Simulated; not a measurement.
# Simulated STM of Pd(110)-(1x2) missing row

Wanted: filled- and empty-state images of Pd(110)-(1x2) missing row.

Calculated with an electronic-structure code; plane-wave DFT, PBE, built-in PAW, in the first sound run; inputs show where later runs differ.

### Step 1. Starting point

The cell holds 9 atoms: 9 Pd. Its edges and angles: a = 7.780 Å, b = 2.751 Å, c = 22.501 Å, α = 90.0°, β = 90.0°, γ = 90.0°. Vacuum lies along c.

### Step 2. Relaxation

The structure is relaxed first, because levels and dipoles at a surface follow the positions of the outer atoms.

The input, input.yaml:

```yaml
crystal:
  lattice:
    - [7.78, 0.0, 0.0]
    - [0.0, 2.7506453788, 0.0]
    - [0.0, 0.0, 22.5012907576]
  atoms:
    - { symbol: Pd, position: [0.0, 0.0, 0.377756107] }
    - { symbol: Pd, position: [0.5, 0.0, 0.377756107] }
    - { symbol: Pd, position: [0.25, 0.5, 0.4388780535] }
    - { symbol: Pd, position: [0.75, 0.5, 0.4388780535] }
    - { symbol: Pd, position: [0.0, 0.0, 0.5] }
    - { symbol: Pd, position: [0.5, 0.0, 0.5] }
    - { symbol: Pd, position: [0.25, 0.5, 0.5611219465] }
    - { symbol: Pd, position: [0.75, 0.5, 0.5611219465] }
    - { symbol: Pd, position: [0.0, 0.0, 0.622243893] }
kpoints:
  mp_grid: { grid: [4, 10, 1] }
hamiltonian:
  xc: pbe
scf:
  occupations: { method: fermi_dirac, width: 0.1 }
  convergence: { dr2_threshold: 1.0e-08 }
efield:
  axis: 3
  dipole_correction: true
  ramp_position: 0.97
  ramp_width: 0.06
relax:
  f_tol: 0.015
  max_steps: 90
  constraints: [{ sites: [0, 1, 2, 3] }]
output:
  write_potential: true
  write_density: true
  volumetric_format: npy
```

Started as:

```sh
$ dft run input.yaml --threads 4 --pin off --max-ram 6144MiB --backend cpu --events-out ev --progress --plain --runs-dir out
```

Numbers of over 12 decimals in the logs are rounded to 6 here.

What it wrote:

```text
Engine: dft, aarch64-unknown-linux-gnu
Pseudopotentials: kind: paw
Pseudopotential: Pd, paw, valence charge 18, recommended cutoff 420 eV (normal), Pd.paw
Functional definition: PBE
  parameter kappa = 0.804
  parameter beta = 0.066725
  exchange = pbe_x(kappa = kappa, mu = beta*pi^2/3)
  correlation = pbe_c(beta = beta)
Crystal: 9 atoms, lattice volume = 481.528 Å³
Basis set: ecut = 420 eV, 9437 PW (Γ), exchange–correlation on 108×40×320 points (8 copies of the dense FFT grid, shifted against one another)
Bands: 98, of which v1, the nominal top of the filled ones, is band 81 counted from 1 (80 counted from 0)
Symmetry: 4 space group operations
Space group: Pmm2 (ITA 25), of the structure as read, at distance tolerance 7.8e-5 Å
k-points: 18 of 40
Non-local potential: Pd, projectors of the file, l = 0: 2, l = 1: 2, l = 2: 2, l = 3: 1
PAW form: soft (Blöchl's): semilocal exchange-correlation on the pseudo side does not see the compensation charge
PAW one-centre angular grid: Pd, 590 points (default); XC on 64 Gauss nodes
Initial density: superposition of atomic densities (neutral atoms: chi_scale 0, normalization atom), corrected by the library's trained network
Initial wavefunctions: pseudopotential atomic-orbital guess
Functional: x = pbe(κ = 0.804, μ = 0.219515), c = pbe(β = 0.066725)
SCF iter   1: F=—  HF=-62751.656521 eV  |F-HF|=—  |Δ(HF+E_count)|=         —  Δρ=6.81e-3  dr2=8.37e-1  ethr=1.77e-3  p=-0.021 e·Å  D=-7.90e-3 V/Å  ΔV_dip=0.18 eV  dr2_dipole=2.15e-2  V_vac-E_F(+/−)=4.75/4.57 eV  ⟨swp⟩=8.5  Hψ=7946  notcnv=0  defer=60
efield: sawtooth ramp at fractional position 0.9700 (set: `efield.ramp_position`, or a place that a band, a saddle search or an elastic batch's reference lends), width 0.0600; the density the first Hamiltonian is built on has a dipole p = -0.021 e·Å; the dipole correction subtracts the counter field D = -7.90e-3 V/Å, which shifts the + side's vacuum level by +0.18 eV against the − side's; the planar-averaged density in the ramp window peaks in size at 2.6e-6 e/Å³
preconditioner: auto → LDOS  [metal: Δε(μ)=0.007 eV  Ē_g=6.402 eV  σ=0.100 eV  W_gap=0.02  n_scr=68 (ndim 8)  ℏωp=16.1 eV  f_vac=0.654  D(μ)=18.15/eV (n_scr^D=142)  β→1.0]
SCF iter   2: F=—  HF=-62751.646378 eV  |F-HF|=—  |Δ(HF+E_count)|=   1.01e-2  Δρ=5.71e-3  dr2=1.86e-1  ethr=5.17e-4  p=-0.009 e·Å  D=-3.49e-3 V/Å  ΔV_dip=0.08 eV  dr2_dipole=7.61e-5  V_vac-E_F(+/−)=4.93/4.85 eV  ⟨swp⟩=3.2  Hψ=2999  notcnv=0  defer=90
SCF iter   3: F=—  HF=-62751.619625 eV  |F-HF|=—  |Δ(HF+E_count)|=   2.68e-2  Δρ=2.49e-3  dr2=9.40e-2  ethr=1.15e-4  p=-0.012 e·Å  D=-4.51e-3 V/Å  ΔV_dip=0.10 eV  dr2_dipole=1.44e-4  V_vac-E_F(+/−)=4.89/4.78 eV  ⟨swp⟩=2.1  Hψ=2690  notcnv=0  defer=90
SCF iter   4: F=—  HF=-62751.616472 eV  |F-HF|=—  |Δ(HF+E_count)|=   3.15e-3  Δρ=1.22e-3  dr2=1.23e-2  ethr=5.81e-5  p=-0.012 e·Å  D=-4.60e-3 V/Å  ΔV_dip=0.10 eV  dr2_dipole=2.22e-5  V_vac-E_F(+/−)=4.92/4.82 eV  ⟨swp⟩=1.4  Hψ=1684  notcnv=0  defer=90
SCF iter   5: F=—  HF=-62751.616450 eV  |F-HF|=—  |Δ(HF+E_count)|=   2.24e-5  Δρ=4.56e-4  dr2=1.87e-3  ethr=7.62e-6  p=-0.011 e·Å  D=-4.26e-3 V/Å  ΔV_dip=0.10 eV  dr2_dipole=1.21e-4  V_vac-E_F(+/−)=4.92/4.82 eV  ⟨swp⟩=1.9  Hψ=2411  notcnv=0  defer=90
SCF iter   6: F=—  HF=-62751.616779 eV  |F-HF|=—  |Δ(HF+E_count)|=   3.29e-4  Δρ=1.87e-4  dr2=3.09e-4  ethr=1.16e-6  p=-0.012 e·Å  D=-4.66e-3 V/Å  ΔV_dip=0.10 eV  dr2_dipole=1.33e-6  V_vac-E_F(+/−)=4.92/4.81 eV  ⟨swp⟩=2.0  Hψ=2054  notcnv=0  defer=90
SCF iter   7: F=—  HF=-62751.616790 eV  |F-HF|=—  |Δ(HF+E_count)|=   1.01e-5  Δρ=9.23e-5  dr2=8.97e-5  ethr=1.91e-7  p=-0.012 e·Å  D=-4.60e-3 V/Å  ΔV_dip=0.10 eV  dr2_dipole=1.67e-7  V_vac-E_F(+/−)=4.92/4.81 eV  ⟨swp⟩=2.2  Hψ=2388  notcnv=0  defer=90
SCF iter   8: F=—  HF=-62751.616877 eV  |F-HF|=—  |Δ(HF+E_count)|=   8.71e-5  Δρ=4.67e-5  dr2=2.02e-5  ethr=5.54e-8  p=-0.012 e·Å  D=-4.63e-3 V/Å  ΔV_dip=0.10 eV  dr2_dipole=2.99e-8  V_vac-E_F(+/−)=4.92/4.81 eV  ⟨swp⟩=1.9  Hψ=2065  notcnv=0  defer=90
SCF iter   9: F=—  HF=-62751.616871 eV  |F-HF|=—  |Δ(HF+E_count)|=   5.58e-6  Δρ=1.74e-5  dr2=3.01e-6  ethr=1.25e-8  p=-0.012 e·Å  D=-4.65e-3 V/Å  ΔV_dip=0.10 eV  dr2_dipole=6.01e-8  V_vac-E_F(+/−)=4.92/4.81 eV  ⟨swp⟩=2.0  Hψ=2235  notcnv=0  defer=90
SCF iter  10: F=—  HF=-62751.616831 eV  |F-HF|=—  |Δ(HF+E_count)|=   4.01e-5  Δρ=7.53e-6  dr2=5.10e-7  ethr=1.86e-9  p=-0.012 e·Å  D=-4.64e-3 V/Å  ΔV_dip=0.10 eV  dr2_dipole=1.04e-9  V_vac-E_F(+/−)=4.92/4.81 eV  ⟨swp⟩=2.1  Hψ=2535  notcnv=0  defer=85
SCF iter  11: F=—  HF=-62751.616831 eV  |F-HF|=—  |Δ(HF+E_count)|=   4.11e-7  Δρ=4.26e-6  dr2=1.58e-7  ethr=3.15e-10  p=-0.012 e·Å  D=-4.64e-3 V/Å  ΔV_dip=0.10 eV  dr2_dipole=4.79e-10  V_vac-E_F(+/−)=4.92/4.81 eV  ⟨swp⟩=2.1  Hψ=2281  notcnv=0  defer=85
SCF iter  12: F=—  HF=-62751.616832 eV  |F-HF|=—  |Δ(HF+E_count)|=   1.98e-7  Δρ=1.94e-6  dr2=3.88e-8  ethr=9.77e-11  p=-0.012 e·Å  D=-4.63e-3 V/Å  ΔV_dip=0.10 eV  dr2_dipole=3.36e-11  V_vac-E_F(+/−)=4.92/4.81 eV  ⟨swp⟩=2.1  Hψ=2267  notcnv=0  defer=85
SCF iter  13: F=-62751.616832 eV  HF=-62751.616832 eV  |F-HF|=3.24e-8  |Δ(HF+E_count)|=   2.90e-8  Δρ=1.05e-6  dr2=9.68e-9  ethr=6.17e-12  p=-0.012 e·Å  D=-4.63e-3 V/Å  ΔV_dip=0.10 eV  dr2_dipole=2.19e-10  V_vac-E_F(+/−)=4.92/4.81 eV  ⟨swp⟩=9.1  Hψ=10882  notcnv=0
SCF 1 converged in 13 iterations: F = -62751.616832 eV  dr2 = 9.68e-9
  greatest PAW one-centre occupation: 0.999 electrons in one spin orbital (limit 2), on the Pd atom at site 0 (counted from 0), in its partial waves of l = 0
relax step   1: F+E_penalty+E_count = -62751.61683169 eV  Δ(F+E_penalty+E_count) = +0.000e0 eV  max|allowed force component| = 5.118e-1 eV/Å  Δτ_max = 0.0000 Å  (13 SCF iters, accepted)
Initial density: handed on by an earlier stage of this run
Initial wavefunctions: those handed on with the density
iter 1 solved again at ethr=2.43e-4 eV; its pass at ethr=3.10e-3 eV (dr2=3.94e-1 eV) is discarded
SCF iter   1: F=—  HF=-62751.756618 eV  |F-HF|=—  |Δ(HF+E_count)|=         —  Δρ=8.32e-3  dr2=3.89e-1  ethr=2.43e-4  p=-0.012 e·Å  D=-4.64e-3 V/Å  ΔV_dip=0.10 eV  dr2_dipole=3.68e-2  V_vac-E_F(+/−)=4.93/4.82 eV  ⟨swp⟩=1.9  Hψ=6349  notcnv=0  defer=96
[...]
SCF 2 converged in 12 iterations: F = -62751.686995 eV  dr2 = 4.37e-9
relax step   2: F+E_penalty+E_count = -62751.68699477 eV  Δ(F+E_penalty+E_count) = -7.016e-2 eV  max|allowed force component| = 7.856e-2 eV/Å  Δτ_max = 0.1309 Å  (12 SCF iters, accepted)
SCF iter   1: F=—  HF=-62751.694298 eV  |F-HF|=—  |Δ(HF+E_count)|=         —  Δρ=2.04e-3  dr2=2.16e-2  ethr=1.34e-4  p=-0.014 e·Å  D=-5.41e-3 V/Å  ΔV_dip=0.12 eV  dr2_dipole=1.37e-3  V_vac-E_F(+/−)=4.95/4.82 eV  ⟨swp⟩=3.1  Hψ=3404  notcnv=0  defer=100
efield: sawtooth ramp at fractional position 0.9700 (set: `efield.ramp_position`, or a place that a band, a saddle search or an elastic batch's reference lends), width 0.0600; the density the first Hamiltonian is built on has a dipole p = -0.014 e·Å; the dipole correction subtracts the counter field D = -5.41e-3 V/Å, which shifts the + side's vacuum level by +0.12 eV against the − side's; the planar-averaged density in the ramp window peaks in size at 2.2e-6 e/Å³
preconditioner: auto → LDOS  [metal: Δε(μ)=0.008 eV  Ē_g=6.462 eV  σ=0.100 eV  W_gap=0.02  n_scr=68 (ndim 8)  ℏωp=16.1 eV  f_vac=0.651  D(μ)=18.49/eV (n_scr^D=142)  β→1.0]
SCF iter   2: F=—  HF=-62751.694669 eV  |F-HF|=—  |Δ(HF+E_count)|=   3.71e-4  Δρ=1.39e-3  dr2=2.48e-2  ethr=1.33e-5  p=-0.019 e·Å  D=-7.28e-3 V/Å  ΔV_dip=0.16 eV  dr2_dipole=3.39e-3  V_vac-E_F(+/−)=4.99/4.83 eV  ⟨swp⟩=2.5  Hψ=3419  notcnv=0  defer=100
SCF iter   3: F=—  HF=-62751.690571 eV  |F-HF|=—  |Δ(HF+E_count)|=   4.10e-3  Δρ=4.77e-4  dr2=2.13e-3  ethr=1.33e-5  p=-0.013 e·Å  D=-4.99e-3 V/Å  ΔV_dip=0.11 eV  dr2_dipole=1.46e-6  V_vac-E_F(+/−)=4.94/4.83 eV  ⟨swp⟩=2.0  Hψ=2575  notcnv=0  defer=100
SCF iter   4: F=—  HF=-62751.690219 eV  |F-HF|=—  |Δ(HF+E_count)|=   3.52e-4  Δρ=2.19e-4  dr2=3.17e-4  ethr=1.31e-6  p=-0.014 e·Å  D=-5.33e-3 V/Å  ΔV_dip=0.12 eV  dr2_dipole=6.03e-7  V_vac-E_F(+/−)=4.95/4.83 eV  ⟨swp⟩=3.5  Hψ=3683  notcnv=0  defer=100
SCF iter   5: F=—  HF=-62751.690158 eV  |F-HF|=—  |Δ(HF+E_count)|=   6.11e-5  Δρ=5.59e-5  dr2=2.65e-5  ethr=1.96e-7  p=-0.015 e·Å  D=-5.47e-3 V/Å  ΔV_dip=0.12 eV  dr2_dipole=1.65e-6  V_vac-E_F(+/−)=4.95/4.83 eV  ⟨swp⟩=2.2  Hψ=2629  notcnv=0  defer=100
SCF iter   6: F=—  HF=-62751.690215 eV  |F-HF|=—  |Δ(HF+E_count)|=   5.65e-5  Δρ=2.78e-5  dr2=8.43e-6  ethr=1.64e-8  p=-0.015 e·Å  D=-5.46e-3 V/Å  ΔV_dip=0.12 eV  dr2_dipole=1.38e-7  V_vac-E_F(+/−)=4.95/4.83 eV  ⟨swp⟩=2.2  Hψ=2636  notcnv=0  defer=100
SCF iter   7: F=—  HF=-62751.690189 eV  |F-HF|=—  |Δ(HF+E_count)|=   2.52e-5  Δρ=1.54e-5  dr2=2.28e-6  ethr=5.20e-9  p=-0.015 e·Å  D=-5.48e-3 V/Å  ΔV_dip=0.12 eV  dr2_dipole=5.04e-10  V_vac-E_F(+/−)=4.95/4.83 eV  ⟨swp⟩=2.3  Hψ=2393  notcnv=0  defer=100
SCF iter   8: F=—  HF=-62751.690190 eV  |F-HF|=—  |Δ(HF+E_count)|=   2.54e-7  Δρ=6.53e-6  dr2=4.42e-7  ethr=1.41e-9  p=-0.015 e·Å  D=-5.50e-3 V/Å  ΔV_dip=0.12 eV  dr2_dipole=5.02e-9  V_vac-E_F(+/−)=4.95/4.83 eV  ⟨swp⟩=2.2  Hψ=2231  notcnv=0  defer=100
SCF iter   9: F=—  HF=-62751.690190 eV  |F-HF|=—  |Δ(HF+E_count)|=   4.87e-7  Δρ=2.26e-6  dr2=5.07e-8  ethr=2.73e-10  p=-0.015 e·Å  D=-5.50e-3 V/Å  ΔV_dip=0.12 eV  dr2_dipole=2.39e-9  V_vac-E_F(+/−)=4.95/4.83 eV  ⟨swp⟩=1.9  Hψ=2103  notcnv=0  defer=100
SCF iter  10: F=-62751.690190 eV  HF=-62751.690190 eV  |F-HF|=1.84e-8  |Δ(HF+E_count)|=   2.41e-7  Δρ=9.79e-7  dr2=8.47e-9  ethr=6.17e-12  p=-0.015 e·Å  D=-5.49e-3 V/Å  ΔV_dip=0.12 eV  dr2_dipole=1.93e-10  V_vac-E_F(+/−)=4.95/4.83 eV  ⟨swp⟩=7.3  Hψ=11687  notcnv=0
SCF 3 converged in 10 iterations: F = -62751.690190 eV  dr2 = 8.47e-9
relax step   3: F+E_penalty+E_count = -62751.69019034 eV  Δ(F+E_penalty+E_count) = -3.196e-3 eV  max|allowed force component| = 9.536e-3 eV/Å  Δτ_max = 0.0272 Å  (10 SCF iters, accepted)
NSCF: frozen V_eff on 18 k-points
the search or the solves at the SCF's close may have found levels that the self-consistency loop had missed (the run counts none). By its estimate they hold under 1e-12 electrons; where the run keeps them, the occupations were computed again with them
the band table was solved once a step of the walk had ended and its energy, with any forces and stress, was formed, with the checks that follow a solve (9713 applications of the Hamiltonian). They found nothing against the state; the energy, forces and stress were not computed again (output.eigenvalues in the input reference)
WARN: The output density's exchange-correlation potential varies sharply where the density is thin. Do not read a vacuum level from v_tot or v_xc, or from such a field of the output density. On a cell that repeats whose density bears no net charge and no dipole along the vacuum's axis use v_es (v_loc + v_h of the components); under efield.dipole_correction with no amplitude use v_es + v_field, which holds any externa [...]
SCF converged after 10 iterations
Free energy (F): -62751.690190 eV
Harris-Foulkes:  -62751.690190 eV  (|F-HF|=1.84e-8)
Internal energy: -62751.095849 eV  (E = F + TS)
E sigma→0 (E₀):  -62751.393020 eV
Entropy (-TS):   -0.594341 eV (-66.038 meV/atom)
Fermi energy:    1.898650 eV
Dipole field:    D = -0.005506 V/Å  (p = -0.014651 e·Å, saw-weighted, corrected)
Work function:   Φ+ = 4.9508 eV   Φ− = 4.8269 eV
Levels:          The Fermi level and band energies are counted from a zero that moves with the ramp; work functions are not
--- Per-component energies (eV) ---
  E_band       = -4068.581259
  E_kinetic    = 4618.948612
  E_local      = -231123.990589  (includes V_loc(G=0)·N_el)
  E_nonlocal   = 1960.067797
  E_hartree    = 112670.227618
  E_xc         = -1509.876679
  E_vxc        = -1892.928823  (∫ρ·V_xc dr)
  E_paw        = -33755.917192  (= ΣΔE_a)
  E_vpaw       = -2970.896317  (= ΣTr[D̂ρ^β])
  E_aug_tail   = 0.001935  (compensation charges beyond the density's cutoff)
  E_efield     = 0.000040  (sawtooth field / dipole correction)
  E_vefield    = -0.245991  (∫n·V_field dr)
  E_ewald      = 84389.442608
  E_smearing   = -0.594341  (= −TS)
  E_closure    = -0.000000  (closes the sum)
  Σ components = -62751.690190   (vs F -62751.690190, Δ=0.00e0)
--- Forces (eV/Å), atoms counted from 1 ---
  atom   1  Pd     0.00000000     0.00000000     0.18893253
  atom   2  Pd     0.00000000     0.00000000     0.22391189
  atom   3  Pd     0.19292987     0.00000000    -0.20202154
  atom   4  Pd    -0.19292987     0.00000000    -0.20202154
  atom   5  Pd     0.00000000     0.00000000    -0.00614234
  atom   6  Pd     0.00000000     0.00000000    -0.00342543
  atom   7  Pd     0.00944176     0.00000000     0.00517595
  atom   8  Pd    -0.00944176     0.00000000     0.00517595
  atom   9  Pd     0.00000000     0.00000000    -0.00953566
  max |Σ_I F_I| component: 4.98e-5 eV/Å
--- Band table (eV; the first three rows and the last of 18) ---
  k-point 0: bands = [... 77 lower, 1.5763, 1.6207, 1.6770, 1.7725, 1.8248, 1.8983, 1.9965, 2.1501, ... 13 higher]
  k-point 1: bands = [... 77 lower, 1.4015, 1.5040, 1.5134, 1.6210, 1.8660, 1.9654, 1.9748, 2.0358, ... 13 higher]
  k-point 2: bands = [... 77 lower, 1.3035, 1.4158, 1.5008, 1.6241, 1.7852, 2.0761, 2.4523, 2.6485, ... 13 higher]
  k-point 17: bands = [... 77 lower, 2.0043, 2.0423, 2.0654, 2.1083, 4.4599, 4.6211, 4.6747, 4.7094, ... 13 higher]
--- Relaxed structure (3 steps of the walk, 3 accepted, 0 SCFs on fresh bases) ---
  F+E_penalty+E_count = -62751.69019034 eV   max|allowed force component| = 9.536e-3 eV/Å
  atoms:
    - { symbol: Pd, position: [0.0, 0.0, 0.377756107] }
    - { symbol: Pd, position: [0.5, 0.0, 0.377756107] }
    - { symbol: Pd, position: [0.25, 0.5, 0.438878] }
    - { symbol: Pd, position: [0.75, 0.5, 0.438878] }
    - { symbol: Pd, position: [0.0, 0.0, 0.500459] }
    - { symbol: Pd, position: [0.5, 0.0, 0.503944] }
    - { symbol: Pd, position: [0.256126, 0.5, 0.565479] }
    - { symbol: Pd, position: [0.743874, 0.5, 0.565479] }
    - { symbol: Pd, position: [0.0, 0.0, 0.621024] }
```

Wall time 87 s (4 threads of Arm Neoverse V1, shared host); peak memory 1.4 GiB.

Step by step:

| step | energy less that of the first step (eV) | largest force component (eV/Å) |
| --- | --- | --- |
| 1 | 0.0000 | 0.5118 |
| 2 | -0.0702 | 0.0786 |
| 3 | -0.0734 | 0.0095 |

The run keeps the 4 symmetry operations that it works with, so distortions that break them were not tested.

The atoms that moved most (Å):

| atom | dx | dy | dz | length |
| --- | --- | --- | --- | --- |
| Pd7 | 0.048 | 0.000 | 0.098 | 0.109 |
| Pd8 | -0.048 | 0.000 | 0.098 | 0.109 |
| Pd6 | 0.000 | 0.000 | 0.089 | 0.089 |
| Pd9 | 0.000 | 0.000 | -0.027 | 0.027 |
| Pd5 | 0.000 | 0.000 | 0.010 | 0.010 |

Numbers from this step:

* energy at zero smearing: -62751.3930 eV
* work function, upper face: 4.951 eV
* work function, lower face: 4.827 eV
* dipole along the normal: -0.01465 e·Å
* step between the vacuum levels: 0.1239 eV

The relaxation took 3 steps and lowered the energy by 0.073 eV; the largest force on the free atoms ends at 0.0095 eV/Å.

The work function of the upper face is 4.95 eV.

(Continued in part 2 of 4.)

[Logs are printed without paths, hosts, clocks, repeated set-up lines and the standing remarks that a program may print on its own settings, such as how far it seeks lower states.]

[Hosts, paths, dates, database ids (printed as entryN), source tags and the programs' standing remarks are cut or masked in the printed files.]
